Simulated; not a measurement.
Rows from a G0W0 calculation on SnS2/SnS2 (1T bilayer) (G0W0 on LDA, plane waves, PAW; PAW set soft_1; 6×6×1 mesh, 683 empty bands, screening to 75 eV, PAW set soft_1 files), in eV. Spin-orbit coupling is left out.

```csv
row,k,band,start,Σx,Σc at the solution,Vxc
A,"(0.000, 0.167, 0.000)",c1,-3.963,-11.744,-3.532,-16.210
B,"(0.000, -0.500, 0.000)",c2,-5.207,-10.729,-3.237,-14.820
C,"(0.000, 0.167, 0.000)",v1,-6.852,-18.348,1.810,-16.205
D,"(0.000, -0.500, 0.000)",v1,-7.090,-18.305,1.924,-16.015
E,"(0.000, 0.167, 0.000)",c2,-3.883,-11.746,-3.568,-16.257
F,"(0.000, -0.500, 0.000)",c1,-5.670,-10.418,-3.067,-14.296
```

Q: Work out each quasiparticle level and how far it moved.

The quasiparticle equation reads E = start + Σx + Σc(E) − Vxc.

| row | E (eV) | shift (eV) |
| --- | --- | --- |
| A | -3.030 | +0.934 |
| B | -4.352 | +0.855 |
| C | -7.186 | −0.334 |
| D | -7.455 | −0.365 |
| E | -2.939 | +0.943 |
| F | -4.859 | +0.811 |

The gap over the computed points goes from 1.18 eV to 2.33 eV.

Limits: not at the basis limit; coarse mesh for a sheet; no spin-orbit coupling.

Cost of the run (G0W0, LDA, SnS2, 6 atoms, k-mesh 6×6×1, cutoff 420 eV, 683 empty bands, screening cutoff 75 eV, contour deformation): 10 min of wall time on 4 threads of Arm Neoverse V1, shared host.

[Paths, hosts, dates, memory and timing lines, banners, echoed tables and standing remarks are left out of the program output.]

[Logs are printed without paths, hosts, clocks, repeated set-up lines and the standing remarks that a program may print on its own settings, such as how far it seeks lower states.]

[Runs of the session that timed out or met a known fault of the program may be left out.]

[Cells called generated may have been cut or substituted from an entry of the Crystallography Open Database or the Materials Project.]

[Hosts, paths, dates, database ids (printed as entryN), source tags and the programs' standing remarks are cut or masked in the printed files.]
